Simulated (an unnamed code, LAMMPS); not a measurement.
# A ladder of settings on aqueous Rb+ and HSO4-, 2.2 mol of salt per kg of water at 360 K (82 atoms), part 3 of 3

One fixed geometry of aqueous Rb+ and HSO4-, 2.2 mol of salt per kg of water at 360 K (82 atoms) is solved on a ladder of settings. A setting counts as converged where the r.m.s. difference of forces stays under 1 % of the r.m.s. force.

unnamed code; Kohn-Sham DFT, PBE+D4, PAW (set soft_2), plane waves.

The cell: 29 O, 1 S, 51 H and 1 Rb. The network of contacts between molecules at the start is that of the classical potential that made the cell. The concentration wasn't checked against solubility and may exceed it. The density was typed from a rule of thumb and may lie off the real one at this temperature. Only the Γ point is sampled in the main run, in a cell whose shortest periodic width is 9 Å.

So far. Step 6 (Functional PBE0+D4): Forces differ from the reference by 374 meV/Å r.m.s., 58 % of their size; the pressure by -2.5 GPa and the gap by +2.7 eV. It took 3.1 min and 15 cycles; the reference's time can't be set against it, since the two runs asked for unlike analyses. Step 7 (Cutoff 500 eV): Forces differ from the reference by 5.8 meV/Å r.m.s., 0.89 % of their size, within a tolerance of 1 %; the energy by -3.9 meV/atom and the pressure by -0.035 GPa.

### 8. Changed: accuracy = "medium" and basis.ecutwfc = "250 eV"

Changed here: accuracy = "medium" and basis.ecutwfc = "250 eV".

input.yaml

```yaml
crystal:
  lattice:
    - [9.41076, 0.0, 0.0]
    - [0.0, 9.41076, 0.0]
    - [0.0, 0.0, 9.41076]
  atoms:
    [... the 82 atom lines of step 3 ...]
kpoints:
  mp_grid: { grid: [1, 1, 1] }
hamiltonian:
  xc: pbe
  dispersion: d4
scf:
  occupations: { method: fixed }
output:
  forces: true
  stress: true
  populations: true
  dos:
    method: { smearing: { sigma: 0.08 } }
    de: 0.1
    projected: { site_lists: { H: [H], O: [O], Rb: [Rb], S: [S] } }
  eigenvalues: true
accuracy: medium
basis:
  ecutwfc: "250 eV"
```

Run with:

```
dft run input.yaml --threads 4 --pin off --max-ram 8192MiB --backend cpu --events-out ev --progress --plain --runs-dir out
```

Numbers of over 12 decimals in the logs are rounded to 6 here.

What it wrote:

```text
Warning: basis.ecutwfc = 250 eV is below the records' recommended 420 eV, and the density's cutoff is lower with it unless basis.ecutrho_ratio is high enough to keep the records' density cutoff: compare with a run at a higher cutoff
[...]
Crystal: 82 atoms, lattice volume = 833.440 Å³
Basis set: ecut = 250 eV, 7497 PW (Γ), exchange–correlation on 100×100×100 points (8 copies of the dense FFT grid, shifted against one another)
Bands: 202, of which v1, the nominal top of the filled ones, is band 120 counted from 1 (119 counted from 0)
Symmetry: 1 space group operations
[...]
k-points: 1
[...]
SCF iter   1: F=—  HF=-21388.537284 eV  |F-HF|=—  |Δ(HF+E_count)|=         —  Δρ=4.46e-2  dr2=4.98e0  ethr=1.77e-3  ⟨swp⟩=5.0  Hψ=734  notcnv=0  defer=79
[...]
SCF iter   9: F=-21387.341480 eV  HF=-21387.341480 eV  |F-HF|=5.84e-9  |Δ(HF+E_count)|=   2.83e-7  Δρ=3.27e-6  dr2=8.71e-8  ethr=4.17e-11  ⟨swp⟩=18.0  Hψ=1486  notcnv=0
SCF 1 converged in 9 iterations: F = -21387.341480 eV  dr2 = 8.71e-8
[...]
SCF converged after 9 iterations
Free energy (F): -21387.341480 eV
[...]
Internal energy: -21387.341480 eV  (E = F + TS)
E sigma→0 (E₀):  -21387.341480 eV
Fermi energy:    -1.504620 eV
[...]
--- Forces (eV/Å), atoms counted from 1 ---
  atom   1  O      0.90019617     2.89638267     1.69063122
  atom   2  S     -1.59156032    -0.07641925    -0.16725038
  atom   3  O      1.27275000    -0.46124079    -2.92846560
  atom   4  O      1.15903699    -1.80710554     1.36884473
  atom   5  O     -2.71687024     0.50677317     0.15273255
  atom   6  H      0.89747766     0.49920991     0.04099196
  atom   7  O      0.11367144    -0.45580615    -0.41353797
  atom   8  H     -1.27756547    -0.05159469    -0.56973528
  atom   9  H      1.29995869    -0.03822864     0.28143884
  atom  10  O      0.61612005    -0.69103897     0.14343363
  atom  11  H      0.35582986    -0.75391496     0.22477168
  atom  12  H     -0.63870815     1.31355169    -0.26306349
  atom  13  O     -0.42176132    -0.36970225     0.56075389
  atom  14  H     -0.63109393    -0.25103930    -0.28710080
[...]
atom  81  H     -0.03777999     0.62717045     0.12443081
  atom  82  Rb    -0.15127978     0.09863866    -0.10242314
  max |Σ_I F_I| component: 7.63e-4 eV/Å
--- Stress (GPa, compression-positive) ---
       -2.608194       0.051342       0.093567
        0.051342      -1.410148      -0.004240
        0.093566      -0.004240      -2.311450
  P = ⅓ Tr σ = -2.1099 GPa (-21.099 kbar)
--- Band table (eV) ---
[...]
--- Löwdin populations: 82 sites ---
  site symbol       q [e]
     0      O      6.6760
     1      S      3.4128
     2      O      6.7728
[...]
81     Rb      8.1149
  spilling = 0.010984 (of n_electrons = 240.000000)
```

Wall time 14 s (4 threads of Arm Neoverse N1, shared host); peak memory 0.52 GiB.

The program notes that the cutoff lies under the one recommended for these potentials.

Forces differ from the reference by 156 meV/Å r.m.s., 24 % of their size, far over a tolerance of 1 %; the energy by +713 meV/atom, the pressure by -1.1 GPa and the gap by -0.15 eV.

### 9. All settings compared

Each row is set against the plane-wave reference (Kohn-Sham DFT, PBE+D4, PAW (set soft_2), plane waves; r.m.s. force component 0.648 eV/Å). Energies are set beside the reference only for runs with its functional, potentials and electron count. The program adds a Pulay correction for the finite basis to its stress, so pressure follows the cutoff otherwise than in a code without one. Times are for 4 threads of Arm Neoverse N1, shared host. The reference's time includes ELF and grids, which some other runs skip.

```csv
run,"Δ force, r.m.s. (meV/Å)",share of r.m.s. force (%),Δ energy (meV/atom),Δ pressure (GPa),Δ gap (eV),cycles,time,host memory (GiB)
reference,-,-,-,-,-,9,23 s,0.84
k-mesh 2×2×2,7.05,1.09,-1.08,-0.0183,0.0069,9,1.8 min,3.5
"charge -1 (smearing 0.025 eV, spin polarised)",70.6,10.9,-,-,-,13,31 s,1.2
functional PBE0+D4,374,57.7,-,-2.54,2.66,15,3.1 min,1.6
cutoff 500 eV,5.76,0.889,-3.89,-0.0354,0.001,9,26 s,1.0
accuracy = "medium" and basis.ecutwfc = "250 eV",156,24.1,713,-1.14,-0.151,9,14 s,0.52
```

### 10. The reference in detail

The comparisons rest on this run, so its electronic structure is set out here.

Length of the force by element:

```csv
element,coordination,atoms,mean length of the force (eV/Å),spread,least,most
H,all,51,1.06,0.294,0.276,1.69
O,all,29,0.973,0.649,0.338,2.81
Rb,all,1,0.207,0,0.207,0.207
S,all,1,1.51,0,1.51,1.51
```

Löwdin charges by element (they lack the spilled electrons, 0.035 e an atom on average):

```csv
element,coordination,atoms,mean charge (e),spread,least,most
H,all,51,0.388,0.0118,0.361,0.419
O,all,29,-0.703,0.032,-0.790,-0.643
Rb,all,1,0.880,0,0.880,0.880
S,all,1,2.56,0,2.56,2.56
```

States in the cell by windows of 1 eV, zero at the Fermi level; the larger projections on atomic orbitals stand beside the total:

```csv
from (eV),to (eV),total,O p,H s
-14,-11,0.0,0.0,0.0
-11,-10,2.0,1.0,0.3
-10,-9,0.0,0.0,0.0
-9,-8,9.4,3.8,1.3
-8,-7,16.0,9.5,3.9
-7,-6,30.5,20.9,8.0
-6,-5,8.0,5.7,1.6
-5,-4,8.4,6.9,0.7
-4,-3,21.9,18.1,1.6
-3,-2,23.7,20.5,1.1
-2,-1,30.6,29.6,0.2
-1,0,28.1,27.6,0.1
0,1,1.3,1.3,0.0
1,3,0.0,0.0,0.0
3,4,0.2,0.0,0.1
4,5,1.8,0.1,1.0
```

With fixed occupations the program's Fermi level is the highest filled level; weight inside the gap is the broadening of levels at its edges.

Between -25 and -14 eV lie 60 more states.

The levels nearest the highest filled one (over half full), pooled over k-points and spins:

```csv
level less the highest filled one (eV),occupation
-0.600,2
-0.554,2
-0.503,2
-0.396,2
-0.168,2
0,2
4.13,0
5.96,0
6.08,0
6.22,0
6.35,0
6.41,0
```

ELF in the ac plane at fractional y = 0.420, with atoms of S and O and H within 0.2 Å of it. It is the smooth field of the valence electrons, not physical close to the nuclei.

Values, 13 rows by 16 columns, each cell a mean:
```
0.01 0.04 0.06 0.01 0.00 0.01 0.15 0.74 0.84 0.28 0.03 0.00 0.00 0.01 0.07 0.05
0.07 0.01 0.02 0.05 0.03 0.07 0.10 0.08 0.10 0.02 0.00 0.02 0.02 0.05 0.17 0.26
0.08 0.02 0.33 0.59 0.34 0.30 0.39 0.18 0.04 0.01 0.05 0.21 0.16 0.38 0.29 0.15
0.02 0.07 0.67 0.82 0.74 0.39 0.22 0.35 0.09 0.01 0.09 0.39 0.42 0.61 0.40 0.04
0.28 0.39 0.40 0.74 0.61 0.44 0.57 0.65 0.37 0.07 0.02 0.20 0.45 0.37 0.11 0.21
0.68 0.90 0.46 0.15 0.11 0.51 0.64 0.66 0.76 0.25 0.00 0.03 0.09 0.05 0.34 0.74
0.75 0.72 0.25 0.01 0.04 0.52 0.79 0.73 0.44 0.07 0.00 0.03 0.07 0.13 0.19 0.71
0.61 0.42 0.06 0.09 0.04 0.06 0.16 0.11 0.05 0.02 0.03 0.38 0.56 0.79 0.70 0.25
0.03 0.03 0.34 0.83 0.57 0.07 0.01 0.04 0.07 0.06 0.07 0.71 0.79 0.69 0.73 0.16
0.01 0.15 0.59 0.78 0.76 0.43 0.03 0.01 0.03 0.03 0.03 0.48 0.76 0.79 0.64 0.18
0.01 0.35 0.81 0.70 0.82 0.46 0.34 0.41 0.35 0.24 0.03 0.05 0.23 0.33 0.24 0.04
0.01 0.20 0.71 0.63 0.39 0.18 0.87 0.83 0.83 0.79 0.29 0.01 0.01 0.01 0.01 0.00
0.01 0.05 0.05 0.04 0.02 0.07 0.41 0.72 0.80 0.63 0.23 0.01 0.00 0.00 0.00 0.00
```
Columns run along a (9.4 Å), rows up along c (9.4 Å). Atoms in or near the plane, at fractional coordinates: S at (0.37, 0.70), O at (0.43, 0.56), H at (0.10, 0.58), O at (0.81, 0.32), H at (0.87, 0.40), H at (0.49, 0.97), H at (0.41, 0.12).

Valence density in the ac plane at fractional y = 0.420, with atoms of S and O and H within 0.2 Å of it. It is the smooth field of the valence electrons, not physical close to the nuclei.

Values in e/Å³, 13 rows by 16 columns, each cell a mean:
```
0.0 0.0 0.0 0.0 0.0 0.0 0.1 0.5 0.6 0.1 0.0 0.0 0.0 0.0 0.0 0.0
0.0 0.0 0.0 0.0 0.0 0.1 0.1 0.1 0.1 0.0 0.0 0.0 0.0 0.0 0.1 0.1
0.0 0.0 0.1 0.3 0.3 0.4 0.6 0.3 0.1 0.0 0.0 0.0 0.1 0.3 0.3 0.1
0.0 0.1 0.5 2.4 2.0 1.0 0.8 0.6 0.1 0.0 0.0 0.1 0.2 0.4 0.3 0.1
0.2 0.3 0.4 1.2 1.1 1.0 1.7 1.3 0.2 0.0 0.0 0.0 0.1 0.1 0.1 0.1
2.8 1.9 0.4 0.1 0.1 0.6 4.5 4.8 0.6 0.0 0.0 0.0 0.0 0.0 0.2 1.0
4.2 1.5 0.1 0.0 0.0 0.2 1.5 1.6 0.3 0.0 0.0 0.0 0.0 0.1 0.2 1.2
0.4 0.2 0.0 0.0 0.0 0.0 0.1 0.1 0.0 0.0 0.0 0.1 0.4 0.9 0.7 0.2
0.0 0.0 0.1 0.5 0.3 0.0 0.0 0.0 0.0 0.0 0.0 0.4 3.3 4.3 0.8 0.1
0.0 0.1 0.6 2.9 1.8 0.2 0.0 0.0 0.0 0.0 0.0 0.2 1.6 2.2 0.4 0.0
0.0 0.1 1.0 3.8 2.5 0.3 0.2 0.2 0.2 0.1 0.0 0.0 0.1 0.1 0.0 0.0
0.0 0.1 0.4 0.6 0.3 0.1 0.8 1.8 2.2 0.4 0.0 0.0 0.0 0.0 0.0 0.0
0.0 0.0 0.0 0.0 0.0 0.0 0.2 1.5 2.2 0.4 0.0 0.0 0.0 0.0 0.0 0.0
```
Columns run along a (9.4 Å), rows up along c (9.4 Å). Atoms in or near the plane, at fractional coordinates: S at (0.37, 0.70), O at (0.43, 0.56), H at (0.10, 0.58), O at (0.81, 0.32), H at (0.87, 0.40), H at (0.49, 0.97), H at (0.41, 0.12).

Mean Löwdin charges: H +0.39, O -0.70, Rb +0.88, S +2.56 e (they miss 1.2 % of the electrons, so they add up to more than the cell's charge). The largest share in the top eV of filled states is O p (99 % of the projected weight), and in the lowest eV of empty states H s (59 % of the projected weight).

### 11. Distances and neighbours

These statistics describe the geometry on which the runs were made.

Density 1.26 g/cm³, 10.16 Å³ an atom.

Pair distribution functions g(r), in bins of 0.2 Å:

```csv
r (Å),total,H-H,H-O,H-Rb,H-S,O-O,O-Rb
0.90,2.49,0.00,5.65,0.00,0.00,0.00,0.00
1.10,2.54,0.00,5.75,0.00,0.00,0.00,0.00
1.30,0.00,0.00,0.00,0.00,0.00,0.00,0.00
1.50,0.23,0.00,0.09,0.00,0.00,0.00,0.00
1.70,1.51,2.67,1.10,0.00,0.00,0.00,0.00
1.90,0.58,0.49,0.90,0.00,0.00,0.00,0.00
2.10,0.52,0.70,0.51,0.00,1.58,0.00,0.00
2.30,0.73,1.06,0.52,0.00,0.00,0.71,0.00
2.50,0.61,1.21,0.22,0.00,0.00,0.37,0.00
2.70,0.97,0.89,0.70,0.00,3.41,1.97,3.08
2.90,0.91,0.81,0.79,0.81,1.57,1.50,2.72
3.10,1.19,0.88,1.25,2.82,0.67,1.74,2.38
3.30,1.03,0.80,1.31,1.14,1.18,0.80,0.00
3.50,1.08,1.08,1.19,2.10,0.56,0.71,0.94
3.70,1.28,1.22,1.33,2.40,0.00,1.20,0.80
3.90,1.01,1.04,1.05,0.44,0.83,0.83,0.78
4.10,1.06,1.10,1.02,1.16,1.59,0.99,1.38
4.30,1.04,1.09,1.01,1.40,1.79,0.86,0.00
4.50,0.87,0.89,0.83,1.29,0.98,0.78,1.67
```

Bonds by pair of elements; cutoffs follow the first minimum of g(r), held within bounds set by covalent radii, and pairs that aren't listed don't count as bonded:

```csv
pair A-B,cutoff (Å),bonds,mean length (Å),spread (Å),shortest (Å),B about A,A about B
H-O,1.21,51,1,0.001,1,1,1.76
O-Rb,3.35,6,2.90,0.161,2.7,0.207,6
O-S,1.93,4,1.45,0.039,1.42,0.138,4
```

The cutoff for O-Rb falls short of the minimum of g(r), so counts run low and odd coordinations can be artefacts.

How many atoms have how many bonded neighbours:

```csv
element,mean,1,2,3,4,6
H,1,51,0,0,0,0
O,2.10,3,20,6,0,0
Rb,6,0,0,0,0,1
S,4,0,0,0,1,0
```

Hydrogen bonds between water molecules (O–O under 3.5 Å, H–O···O angle under 30°):

```csv
hydrogen bonds to other water,molecules
0,1
1,1
2,4
3,14
4,4
5,1
```

First shells of the ions:

```csv
ion,count,shell,mean number
Rb,1,water O within 3.8 A,8
```

The 25 water molecules hold 2.88 hydrogen bonds each to other water on average, with a mean O–O distance of 2.87 Å. Ion shells in this frame: Rb 8.0 (water O within 3.8 Å).

The surroundings of O3, which bears the longest force, nearest first, numbered as they follow in the input and with coordinates relative to it.

```csv
atom,x,y,z,distance (Å),bonds,Löwdin charge (e),Fx,Fy,Fz (eV/Å)
O3,0.00,0.00,0.00,0.00,1,-0.75,1.11,-0.54,-2.53
S2,-0.52,0.08,1.32,1.42,4,2.56,-1.50,0.12,0.06
H30,0.45,-0.91,-1.20,1.57,1,0.38,0.76,-0.01,-0.54
H54,-0.94,-1.96,-0.46,2.22,1,0.38,-1.56,-0.41,0.01
O1,0.19,1.27,1.94,2.33,2,-0.65,0.80,2.27,1.43
O5,-1.91,0.45,1.36,2.39,1,-0.79,-2.16,0.30,0.11
O4,-0.22,-1.04,2.17,2.42,1,-0.75,1.00,-1.32,1.00
O28,0.84,-1.50,-1.91,2.57,2,-0.67,0.43,0.31,-0.43
```

The column of bonds counts only the pairs H-O within 1.21 Å, O-Rb within 3.35 Å, O-S within 1.93 Å; other neighbours, such as metal atoms beside each other in a compound, aren't counted, and periodic images can show an atom twice.

### 12. What came out

```yaml
free_energy_per_atom: -261.5342 eV/atom
pressure: -0.9667 GPa
r_m_s_force_component: 0.6477 eV/Å
spacing_of_highest_filled_and_lowest_empty_level: 4.13 eV
wall_time_of_the_6_dft_runs: 6.5 min
```

**Reading.** Tightening the reference moves its forces by 0.89 % with a cutoff of 500 eV and 1.1 % with the k-mesh 2×2×2, so it isn't converged in k-sampling. Of the other numerical variants, accuracy = "medium" and basis.ecutwfc = "250 eV" (24 %) lies over 1 %. The change to functional PBE0+D4 moves the forces by 374 meV/Å r.m.s. (58 %). The gap changes by +2.66 eV with PBE0 (besides, the parameters of the dispersion term change with the functional).

The highest filled and lowest empty levels differ by 4.13 eV (at Γ alone); a semilocal functional tends to put such gaps too low. In a disordered cell it changes from sample to sample and from frame to frame. The 25 water molecules hold 2.88 hydrogen bonds each to other water on average, with a mean O–O distance of 2.87 Å.

What to keep in mind: In the spin-polarised runs the search for a state of lower energy was switched off. The force components of 0.65 eV/Å r.m.s. hold both thermal displacement and the mismatch between the potential that made the cell and DFT, above all in bond lengths inside molecules. The pressure of a single frame lacks the kinetic term. Charged cells carry a uniform neutralising background, with no correction for images.

[Logs are printed without paths, hosts, clocks, repeated set-up lines and the standing remarks that a program may print on its own settings, such as how far it seeks lower states.]

[Hosts, paths, dates, database ids (printed as entryN), source tags and the programs' standing remarks are cut or masked in the printed files.]
